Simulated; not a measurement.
## linear Ir chain, moments started antiparallel: one chain at several levels of theory

Aim: how far do the period, the moment and the conductance of the linear Ir chain, moments started antiparallel depend on the functional, the datasets and spin-orbit coupling, and at what cost?

Calculated with an electronic-structure code; DFT PBE, plane waves, PAW; relaxation of a chain's period, in the first sound run; inputs show where later runs differ.

**1. Starting point**

The cell holds 2 atoms: 2 Ir. Cell: a = 7.500 Å, b = 7.500 Å, c = 5.358 Å, α = 90.0°, β = 90.0°, γ = 90.0°. Vacuum lies along a and b. The structure's axis is c.

**2. Relaxation of atoms and period, level PBE, cutoff 420 eV**

Band widths follow the bond lengths, so the chain is relaxed first. The atoms and the third cell vector are free; the box across stays fixed as vacuum. Moments are seeded so that a magnetic state can form if it lies lower. A Fermi-Dirac smearing is set since the result may be a metal. The pressure printed is a third of the stress's trace over the whole box, vacuum included; only the stress along the axis is relaxed.

input.yaml

```yaml
crystal:
  lattice:
    - [7.5, 0.0, 0.0]
    - [0.0, 7.5, 0.0]
    - [0.0, 0.0, 5.358]
  atoms:
    - { symbol: Ir, position: [0.5, 0.5, 0.0], spin: 1.0 }
    - { symbol: Ir, position: [0.5, 0.5, 0.5], spin: -1.0 }
magnetization:
  spin_polarized: true
kpoints:
  mp_grid: { grid: [1, 1, 15] }
scf:
  occupations: { method: fermi_dirac, width: 0.05 }
hamiltonian:
  xc: pbe
relax:
  cell: { fix: [a, b, alpha, beta, gamma] }
  max_steps: 60
```

Launch:

```
dft run input.yaml --threads 4 --pin off --max-ram 8192MiB --backend cpu --events-out ev --progress --plain --runs-dir out
```

Numbers of over 12 decimals in the logs are rounded to 6 here.

The program printed:

```text
Engine: dft, aarch64-unknown-linux-gnu
Pseudopotentials: kind: paw
Pseudopotential: Ir, paw, valence charge 17, recommended cutoff 420 eV (normal), Ir.paw
Functional definition: PBE
  parameter kappa = 0.804
  parameter beta = 0.066725
  exchange = pbe_x(kappa = kappa, mu = beta*pi^2/3)
  correlation = pbe_c(beta = beta)
Crystal: 2 atoms, lattice volume = 301.387 Å³
Basis set: ecut = 420 eV, 5929 PW (Γ), exchange–correlation on 108×108×72 points (8 copies of the dense FFT grid, shifted against one another)
Bands: 22, of which v1, the nominal top of the filled ones, is band 17 counted from 1 (16 counted from 0)
Symmetry: 16 space group operations
Space group: P4/mmm (ITA 123), of the structure as read, at distance tolerance 6.7e-5 Å
Magnetic group: BNS 123.348 (UNI 1008), of the structure as read, at distance tolerance 6.7e-5 Å
k-points: 8 of 15
Non-local potential: Ir, projectors of the file, l = 0: 3, l = 1: 2, l = 2: 2, l = 3: 1
PAW form: soft (Blöchl's): semilocal exchange-correlation on the pseudo side does not see the compensation charge
PAW one-centre angular grid: Ir, 590 points (default); XC on 64 Gauss nodes
Initial density: superposition of atomic densities (neutral atoms: chi_scale 0, normalization atom)
Starting moments: Σ|m| = 2 μB on 2 of 2 sites
Starting magnetic order: antiferromagnet; a translation exchanges its spin sublattices: spin-degenerate at every k-point
Initial wavefunctions: pseudopotential atomic-orbital guess
Functional: x = pbe(κ = 0.804, μ = 0.219515), c = pbe(β = 0.066725)
iter 1 solved again at ethr=7.11e-4 eV; its pass at ethr=3.10e-3 eV (dr2=2.42e-1 eV) is discarded
SCF iter   1: F=—  HF=-23860.302504 eV  |F-HF|=—  |Δ(HF+E_count)|=         —  Δρ=6.66e-3 (↑6.66e-3 ↓6.66e-3)  dr2=2.41e-1  dr2_m=5.71e-2  M=0.000 μB ∫|m|=2.040 μB  β_m=0.30  ethr=7.11e-4  ⟨swp⟩=1.0  Hψ=1021  notcnv=0
Mixer restart at iter 1: flushing history
preconditioner: auto → LDOS  [metal: Δε(μ)=0.013 eV  Ē_g=3.378 eV  σ=0.050 eV  W_gap=0.06  n_scr=38 (ndim 8)  ℏωp=9.1 eV  f_vac=0.679  D(μ)=21.55/eV (n_scr^D=234)]
spin=Collinear: LDOS preconditioning applied to the charge; magnetization (m = ρ↑ − ρ↓) channel mixes plain (no charge-response kernel on spin).
SCF iter   2: F=—  HF=-23860.859092 eV  |F-HF|=—  |Δ(HF+E_count)|=         —  Δρ=1.74e-2 (↑1.74e-2 ↓1.74e-2)  dr2=3.91e-1  dr2_m=4.76e-1  M=0.000 μB ∫|m|=2.709 μB  β_m=1.00  ethr=7.10e-4  ⟨swp⟩=3.0  Hψ=277  notcnv=0
Mixer restart at iter 2: flushing history
SCF iter   3: F=—  HF=-23860.973138 eV  |F-HF|=—  |Δ(HF+E_count)|=   1.14e-1  Δρ=2.99e-3 (↑2.99e-3 ↓2.99e-3)  dr2=3.87e-2  dr2_m=7.69e-3  M=0.000 μB ∫|m|=2.653 μB  β_m=0.30  ethr=1.47e-4  ⟨swp⟩=3.1  Hψ=402  notcnv=1
SCF iter   4: F=—  HF=-23860.990535 eV  |F-HF|=—  |Δ(HF+E_count)|=   1.74e-2  Δρ=2.23e-3 (↑2.23e-3 ↓2.23e-3)  dr2=1.94e-2  dr2_m=4.94e-3  M=0.000 μB ∫|m|=2.658 μB  β_m=0.63  ethr=1.14e-4  ⟨swp⟩=2.0  Hψ=261  notcnv=0
SCF iter   5: F=—  HF=-23861.012199 eV  |F-HF|=—  |Δ(HF+E_count)|=   2.17e-2  Δρ=6.05e-4 (↑6.05e-4 ↓6.05e-4)  dr2=1.41e-3  dr2_m=5.89e-4  M=0.000 μB ∫|m|=2.672 μB  β_m=0.82  ethr=5.70e-5  ⟨swp⟩=2.0  Hψ=288  notcnv=0
SCF iter   6: F=—  HF=-23861.013677 eV  |F-HF|=—  |Δ(HF+E_count)|=   1.48e-3  Δρ=1.91e-4 (↑1.91e-4 ↓1.91e-4)  dr2=1.34e-4  dr2_m=5.49e-5  M=0.000 μB ∫|m|=2.670 μB  β_m=0.87  ethr=4.15e-6  ⟨swp⟩=2.0  Hψ=286  notcnv=0
SCF iter   7: F=—  HF=-23861.013748 eV  |F-HF|=—  |Δ(HF+E_count)|=   7.05e-5  Δρ=1.07e-4 (↑1.07e-4 ↓1.07e-4)  dr2=2.85e-5  dr2_m=1.80e-5  M=0.000 μB ∫|m|=2.666 μB  β_m=0.94  ethr=3.96e-7  ⟨swp⟩=3.0  Hψ=373  notcnv=0
SCF iter   8: F=—  HF=-23861.013792 eV  |F-HF|=—  |Δ(HF+E_count)|=   4.45e-5  Δρ=8.43e-5 (↑8.43e-5 ↓8.43e-5)  dr2=2.36e-5  dr2_m=1.06e-5  M=0.000 μB ∫|m|=2.660 μB  β_m=0.97  ethr=8.38e-8  ⟨swp⟩=2.0  Hψ=311  notcnv=0
SCF iter   9: F=—  HF=-23861.013820 eV  |F-HF|=—  |Δ(HF+E_count)|=   2.78e-5  Δρ=2.22e-5 (↑2.22e-5 ↓2.22e-5)  dr2=1.60e-6  dr2_m=7.16e-7  M=0.000 μB ∫|m|=2.652 μB  β_m=0.98  ethr=6.95e-8  ⟨swp⟩=2.0  Hψ=319  notcnv=0
SCF iter  10: F=—  HF=-23861.013821 eV  |F-HF|=—  |Δ(HF+E_count)|=   1.54e-6  Δρ=4.23e-6 (↑4.23e-6 ↓4.23e-6)  dr2=4.62e-8  dr2_m=2.15e-8  M=0.000 μB ∫|m|=2.650 μB  β_m=0.99  ethr=4.71e-9  ⟨swp⟩=2.0  Hψ=325  notcnv=0
SCF iter  11: F=—  HF=-23861.013822 eV  |F-HF|=—  |Δ(HF+E_count)|=   8.95e-8  Δρ=1.18e-6 (↑1.18e-6 ↓1.18e-6)  dr2=4.21e-9  dr2_m=1.76e-9  M=0.000 μB ∫|m|=2.650 μB  β_m=0.97  ethr=1.36e-10  ⟨swp⟩=2.0  Hψ=324  notcnv=0
SCF iter  12: F=-23861.013822 eV  HF=-23861.013822 eV  |F-HF|=6.91e-11  |Δ(HF+E_count)|=   2.79e-8  Δρ=3.77e-7 (↑3.77e-7 ↓3.77e-7)  dr2=4.28e-10  dr2_m=2.13e-10  M=0.000 μB ∫|m|=2.650 μB  ethr=1.24e-11  ⟨swp⟩=1.0  Hψ=530  notcnv=0
SCF 1 converged in 12 iterations: F = -23861.013822 eV  dr2 = 4.28e-10
  greatest PAW one-centre occupation: 1.001 electrons in one spin orbital (limit 2), on the Ir atom at site 1 (counted from 0), in its partial waves of l = 1
relax step   1: F+E_penalty+E_count = -23861.01382155 eV  Δ(F+E_penalty+E_count) = +0.000e0 eV  max|allowed force component| = 0.000e0 eV/Å  Δτ_max = 0.0000 Å  P = -2.835 GPa  Ω = 301.387 Å³  fix = [a, b, alpha, beta, gamma]  reactions: a -0.131, b -0.131 GPa  (12 SCF iters, dr2 threshold 1.00e-7 eV, accepted)
Crystal: 2 atoms, lattice volume = 286.695 Å³
Basis set: ecut = 420 eV, 5641 PW (Γ), exchange–correlation on 108×108×72 points (8 copies of the dense FFT grid, shifted against one another)
Initial density: handed on by an earlier stage of this run
Starting moments: Σ|m| = 2 μB on 2 of 2 sites; this step starts from the density that it was given
Initial wavefunctions: those handed on with the density
iter 1 solved again at ethr=2.96e-5 eV; its pass at ethr=3.10e-3 eV (dr2=1.01e-2 eV) is discarded
SCF iter   1: F=—  HF=-23861.755269 eV  |F-HF|=—  |Δ(HF+E_count)|=         —  Δρ=3.90e-3 (↑3.90e-3 ↓3.90e-3)  dr2=1.02e-2  dr2_m=3.22e-2  M=0.000 μB ∫|m|=2.185 μB  β_m=0.30  ethr=2.96e-5  ⟨swp⟩=1.8  Hψ=998  notcnv=0
preconditioner: auto → LDOS  [metal: Δε(μ)=0.013 eV  Ē_g=3.824 eV  σ=0.050 eV  W_gap=0.06  n_scr=38 (ndim 8)  ℏωp=9.3 eV  f_vac=0.691  D(μ)=10.71/eV (n_scr^D=72)]
spin=Collinear: LDOS preconditioning applied to the charge; magnetization (m = ρ↑ − ρ↓) channel mixes plain (no charge-response kernel on spin).
SCF iter   2: F=—  HF=-23861.757692 eV  |F-HF|=—  |Δ(HF+E_count)|=   2.42e-3  Δρ=3.38e-3 (↑3.38e-3 ↓3.38e-3)  dr2=6.79e-3  dr2_m=2.44e-2  M=0.000 μB ∫|m|=2.121 μB  β_m=0.42  ethr=2.96e-5  ⟨swp⟩=1.0  Hψ=176  notcnv=0
[...]
SCF 3 converged in 9 iterations: F = -23862.603579 eV  dr2 = 2.83e-11
relax step   3: F+E_penalty+E_count = -23862.60357851 eV  Δ(F+E_penalty+E_count) = -7.452e-1 eV  max|allowed force component| = 0.000e0 eV/Å  Δτ_max = 0.0000 Å  P = -2.253 GPa  Ω = 272.002 Å³  energy of the carried Pulay correction = +1.628e-3 eV  fix = [a, b, alpha, beta, gamma]  reactions: a -0.124, b -0.124 GPa  (9 SCF iters, dr2 threshold 2.00e-7 eV, accepted)
[...]
relax step   4: F+E_penalty+E_count = -23862.95906118 eV  Δ(F+E_penalty+E_count) = -3.555e-1 eV  max|allowed force component| = 0.000e0 eV/Å  Δτ_max = 0.0000 Å  P = -0.279 GPa  Ω = 257.310 Å³  energy of the carried Pulay correction = +2.493e-3 eV  fix = [a, b, alpha, beta, gamma]  reactions: a -0.122, b -0.122 GPa  (7 SCF iters, dr2 threshold 2.00e-7 eV, accepted)
[...]
relax step   5: F+E_penalty+E_count = -23862.96088813 eV  Δ(F+E_penalty+E_count) = -1.827e-3 eV  max|allowed force component| = 0.000e0 eV/Å  Δτ_max = 0.0000 Å  P = -0.006 GPa  Ω = 255.833 Å³  energy of the carried Pulay correction = +2.582e-3 eV  fix = [a, b, alpha, beta, gamma]  reactions: a -0.121, b -0.121 GPa  (10 SCF iters, dr2 threshold 2.00e-7 eV, accepted)
[...]
relax step   6: F+E_penalty+E_count = -23862.96114391 eV  Δ(F+E_penalty+E_count) = -2.558e-4 eV  max|allowed force component| = 0.000e0 eV/Å  Δτ_max = 0.0000 Å  P = -0.080 GPa  Ω = 256.226 Å³  energy of the carried Pulay correction = +2.558e-3 eV  fix = [a, b, alpha, beta, gamma]  reactions: a -0.122, b -0.122 GPa  (8 SCF iters, dr2 threshold 1.28e-7 eV, accepted)
Basis set: ecut = 420 eV, 5039 PW (Γ), exchange–correlation on 108×108×64 points (8 copies of the dense FFT grid, shifted against one another)
Initial wavefunctions: pseudopotential atomic-orbital guess (no wavefunctions were taken with the density)
iter 1 solved again at ethr=4.08e-7 eV; its pass at ethr=3.10e-3 eV (dr2=1.39e-4 eV) is discarded
SCF iter   1: F=—  HF=-23862.957465 eV  |F-HF|=—  |Δ(HF+E_count)|=         —  Δρ=1.38e-4 (↑1.38e-4 ↓1.38e-4)  dr2=3.09e-5  dr2_m=2.87e-12  M=0.000 μB ∫|m|=0.000 μB  β_m=0.65  ethr=4.08e-7  ⟨swp⟩=3.2  Hψ=1308  notcnv=0
preconditioner: auto → LDOS  [metal: Δε(μ)=0.058 eV  Ē_g=4.747 eV  σ=0.050 eV  W_gap=0.28  n_scr=10 (ndim 8)  ℏωp=9.8 eV  f_vac=0.697  D(μ)=9.20/eV (n_scr^D=70)]
spin=Collinear: LDOS preconditioning applied to the charge; magnetization (m = ρ↑ − ρ↓) channel mixes plain (no charge-response kernel on spin).
SCF iter   2: F=—  HF=-23862.957271 eV  |F-HF|=—  |Δ(HF+E_count)|=   1.93e-4  Δρ=4.41e-5 (↑4.41e-5 ↓4.41e-5)  dr2=2.94e-6  dr2_m=3.38e-12  M=0.000 μB ∫|m|=0.000 μB  β_m=0.58  ethr=9.08e-8  ⟨swp⟩=2.0  Hψ=306  notcnv=0
SCF iter   3: F=—  HF=-23862.957274 eV  |F-HF|=—  |Δ(HF+E_count)|=   2.77e-6  Δρ=9.05e-6 (↑9.05e-6 ↓9.05e-6)  dr2=2.09e-7  dr2_m=5.79e-13  M=0.000 μB ∫|m|=0.000 μB  β_m=0.76  ethr=8.65e-9  ⟨swp⟩=2.9  Hψ=292  notcnv=0
SCF iter   4: F=—  HF=-23862.957274 eV  |F-HF|=—  |Δ(HF+E_count)|=   3.24e-7  Δρ=7.78e-7 (↑7.78e-7 ↓7.78e-7)  dr2=2.37e-9  dr2_m=7.66e-14  M=0.000 μB ∫|m|=0.000 μB  β_m=0.80  ethr=6.15e-10  ⟨swp⟩=2.4  Hψ=276  notcnv=0
SCF iter   5: F=—  HF=-23862.957274 eV  |F-HF|=—  |Δ(HF+E_count)|=   1.31e-8  Δρ=2.87e-7 (↑2.87e-7 ↓2.87e-7)  dr2=6.95e-10  dr2_m=1.22e-14  M=0.000 μB ∫|m|=0.000 μB  β_m=0.65  ethr=6.96e-12  ⟨swp⟩=2.2  Hψ=286  notcnv=0
SCF iter   6: F=—  HF=-23862.957274 eV  |F-HF|=—  |Δ(HF+E_count)|=   7.54e-8  Δρ=1.77e-7 (↑1.77e-7 ↓1.77e-7)  dr2=2.01e-10  dr2_m=1.48e-14  M=0.000 μB ∫|m|=0.000 μB  β_m=0.70  ethr=2.05e-12  ⟨swp⟩=2.4  Hψ=275  notcnv=0
SCF iter   7: F=—  HF=-23862.957274 eV  |F-HF|=—  |Δ(HF+E_count)|=  5.06e-10  Δρ=4.18e-8 (↑4.18e-8 ↓4.18e-8)  dr2=1.23e-11  dr2_m=1.07e-14  M=0.000 μB ∫|m|=0.000 μB  β_m=0.48  ethr=1.00e-12  ⟨swp⟩=2.2  Hψ=245  notcnv=0
SCF iter   8: F=—  HF=-23862.957274 eV  |F-HF|=—  |Δ(HF+E_count)|=  1.09e-11  Δρ=1.50e-8 (↑1.50e-8 ↓1.50e-8)  dr2=1.17e-12  dr2_m=2.71e-15  M=0.000 μB ∫|m|=0.000 μB  β_m=0.40  ethr=1.00e-12  ⟨swp⟩=1.0  Hψ=176  notcnv=0
SCF iter   9: F=-23862.957274 eV  HF=-23862.957274 eV  |F-HF|=2.55e-11  |Δ(HF+E_count)|=  1.82e-11  Δρ=7.13e-9 (↑7.13e-9 ↓7.13e-9)  dr2=3.82e-13  dr2_m=2.13e-17  M=0.000 μB ∫|m|=0.000 μB  ethr=1.00e-12  ⟨swp⟩=3.4  Hψ=607  notcnv=0
the starting moments were not kept: the SCF closed with an absolute magnetisation of 1.0e-8 μB, where they sum to 2 μB in size (2 sites). That is at most 0.1 of that sum. Measured as dr2_m measures the in/out step, that magnetisation stands 1.1e-17 eV from none, at or under the dr2_threshold of 2.0e-11 eV: it is no larger than a step whose dr2_m would equal this threshold.
SCF 7 converged in 9 iterations: F = -23862.957274 eV  dr2 = 3.82e-13
relax step   7: F+E_penalty+E_count = -23862.95727429 eV  Δ(F+E_penalty+E_count) = +3.870e-3 eV  max|allowed force component| = 0.000e0 eV/Å  Δτ_max = 0.0000 Å  P = -0.082 GPa  Ω = 256.226 Å³  fix = [a, b, alpha, beta, gamma]  reactions: a -0.122, b -0.122 GPa  stress off target by 3.50e-3 GPa on what of the cell is left free  SCF on the basis re-selected at this cell (its energy is not comparable with the rows above)  (9 SCF iters)
basis re-selected at this cell: Δ(F+E_penalty+E_count) = +3.870e-3 eV, ΔP = -0.002 GPa vs the last step (what re-selecting the basis moved, of the pressure what is left beyond the Pulay correction that the steps carried, after the strain that the cell walked since its last selection, with what the two solves' SCF thresholds leave and, on support functions, any second-order correction that the steps lacked; it is no measure of the basis error at this ecutwfc). The dense FFT grid was sized anew with the basis: this SCF ran on 54×54×32 points, the steps before it on 54×54×36, so part of this shift can come from that change (see relax.cell in the input reference). [rest of the remark cut]
SCF converged after 9 iterations
Magnetization: 0.0000 μB (17.0000 up, 17.0000 down)
Absolute magnetization: 0.0000 μB (∫|ρ↑−ρ↓|, with the PAW one-centre terms)
Spin contamination: 0.0000 ħ² per cell (⟨S²⟩ above its minimum at these occupations)
Per-site moments (μB) at R_I (Å): [(2.8804517470168493e-9, 0.939494), (-2.8804517470168493e-9, 0.939494)]
Free energy (F): -23862.957274 eV
Harris-Foulkes:  -23862.957274 eV  (|F-HF|=2.55e-11)
Internal energy: -23862.885466 eV  (E = F + TS)
E sigma→0 (E₀):  -23862.921370 eV
Entropy (-TS):   -0.071808 eV (-35.904 meV/atom)
Fermi energy:    -2.294428 eV
--- Per-component energies (eV) ---
  E_band       = -1062.316193
  E_kinetic    = 1240.549882
  E_local      = -9444.613083  (includes V_loc(G=0)·N_el)
  E_nonlocal   = 153.364743
  E_hartree    = 4021.903668
  E_xc         = -527.358237
  E_vxc        = -588.073424  (∫ρ·V_xc dr)
  E_paw        = -18449.178556  (= ΣΔE_a)
  E_vpaw       = -467.351819  (= ΣTr[D̂ρ^β])
  E_aug_tail   = 0.000134  (compensation charges beyond the density's cutoff)
  E_ewald      = -857.554018
  E_smearing   = -0.071808  (= −TS)
  E_closure    = -0.000000  (closes the sum)
  Σ components = -23862.957274   (vs F -23862.957274, Δ=0.00e0)
--- Forces (eV/Å), atoms counted from 1 ---
  atom   1  Ir     0.00000000     0.00000000     0.00000000
  atom   2  Ir     0.00000000     0.00000000     0.00000000
  max |Σ_I F_I| component: 2.02e-28 eV/Å
--- Stress (GPa, compression-positive) ---
       -0.121589       0.000000       0.000000
        0.000000      -0.121589       0.000000
        0.000000       0.000000      -0.003502
  P = ⅓ Tr σ = -0.0822 GPa (-0.822 kbar)
--- Relaxed structure (6 steps of the walk, 6 accepted, 1 SCFs on fresh bases) ---
  F+E_penalty+E_count = -23862.95727429 eV   max|allowed force component| = 0.000e0 eV/Å   (the final SCF, on the basis selected at the relaxed cell)
  cell:  # Å, volume = 256.2257 Å³
    - [7.5, 0.0, 0.0]
    - [0.0, 7.5, 0.0]
    - [0.0, 0.0, 4.555124]
  atoms:
    - { symbol: Ir, position: [0.5, 0.5, 0.0] }
    - { symbol: Ir, position: [0.5, 0.5, 0.5] }
```

The job ended after 12 s (4 threads of Arm Neoverse V2, shared host; peak memory 0.58 GiB).

Step by step:

```csv
step,energy less that of the first step (eV),largest force component (eV/Å),pressure (GPa),volume (Å³)
1,0.0000,0.0000,-2.83,301.39
2,-0.8445,0.0000,-3.19,286.69
3,-1.5898,0.0000,-2.25,272.00
4,-1.9452,0.0000,-0.28,257.31
5,-1.9471,0.0000,-0.01,255.83
6,-1.9473,0.0000,-0.08,256.23
7*,-1.9435,0.0000,-0.08,256.23
```

Relaxation steps marked * repeat the geometry before them on a plane-wave basis chosen anew for their cell, so energy and pressure can jump there.

Forces are held to the 16 operations that the run works with; a distortion that breaks them can't arise in this run.

```csv
cell as run,before,after,change
c (Å),5.358,4.555,-15.0 %
```

The relaxed structure:

```
Ir
1.0
     7.50000    0.00000    0.00000
     0.00000    7.50000    0.00000
     0.00000    0.00000    4.55512
Ir
2
Direct
  0.50000 0.50000 0.00000
  0.50000 0.50000 0.50000
```

This step gave:

```
energy at zero smearing    : -23862.9214 eV
cell length along the wire : 4.555 Å
```

The cell's length comes to 4.555 Å with no moment. The two atoms stand evenly on a line, so the true period is half of it. That is -15 % against the start, more than a small adjustment.

(Part 1 of 3 ends here.)

[Logs are printed without paths, hosts, clocks, repeated set-up lines and the standing remarks that a program may print on its own settings, such as how far it seeks lower states.]

[Hosts, paths, dates, database ids (printed as entryN), source tags and the programs' standing remarks are cut or masked in the printed files.]
